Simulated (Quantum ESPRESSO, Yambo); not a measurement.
Two runs on TlSe (GaSe-type monolayer).

The cell holds 4 atoms: 2 Tl and 2 Se. Cell: a = 4.243 Å, b = 4.243 Å, c = 19.000 Å, α = 90.0°, β = 90.0°, γ = 120.0°. Vacuum lies along c.

```
Tl Se
1.0
     4.24257    0.00000    0.00000
    -2.12128    3.67417    0.00000
     0.00000    0.00000   19.00000
Tl Se
2 2
Direct
  0.33333 0.66667 0.57659
  0.33333 0.66667 0.42341
  0.66667 0.33333 0.64422
  0.66667 0.33333 0.35578
```

The structure was relaxed with PBE. The runs that relaxed it are not among those shown. Spin-orbit coupling is left out unless a run names it.

The first (Yambo, G0W0 on PBE, norm-conserving files, 6×6×1 mesh, 124 bands, screening to 68 eV, Godby-Needs plasmon pole) moved the gap on the mesh from 0.50 eV to 1.38 eV.

What gap does the second give (Yambo, one-shot Hartree-Fock on PBE, norm-conserving files, 6×6×1 mesh, 124 bands, static)?

4.11 eV, that is +2.73 eV from the first. Without screening, exchange opens the gap far too much.

Where an edge is built on 6p states of lead, bismuth or thallium, scalar-relativistic gaps usually stand too wide, by a few tenths to over one eV.

The many-body steps are scalar-relativistic: spin-orbit coupling is not in them.

Wall times in the study that this comes from, which may hold more runs than are used here (TlSe, 4 atoms, cutoff 104 Ry), all on 4 MPI ranks of Arm Neoverse V1, shared host:

| program | run | level | k-mesh | bands | screening cutoff | frequencies | wall time |
| --- | --- | --- | --- | --- | --- | --- | --- |
| Quantum ESPRESSO's pw.x | SCF | PBE | 9×9×1 | – | – | – | 2.6 min |
| Quantum ESPRESSO's pw.x | states at fixed density | PBE | 6×6×1 | 215 | – | – | 4 min |

Each time is that of one step. Some steps read the files of earlier runs, which need not all be listed here.

[Paths, hosts, dates, memory and timing lines, banners, echoed tables and standing remarks are left out of the program output.]

[Logs are printed without paths, hosts, clocks, repeated set-up lines and the standing remarks that a program may print on its own settings, such as how far it seeks lower states.]

[Runs of the session that timed out or met a known fault of the program may be left out.]

[Hosts, paths, dates, database ids (printed as entryN), source tags and the programs' standing remarks are cut or masked in the printed files.]

[This study's Quantum ESPRESSO runs used version 7.5.]
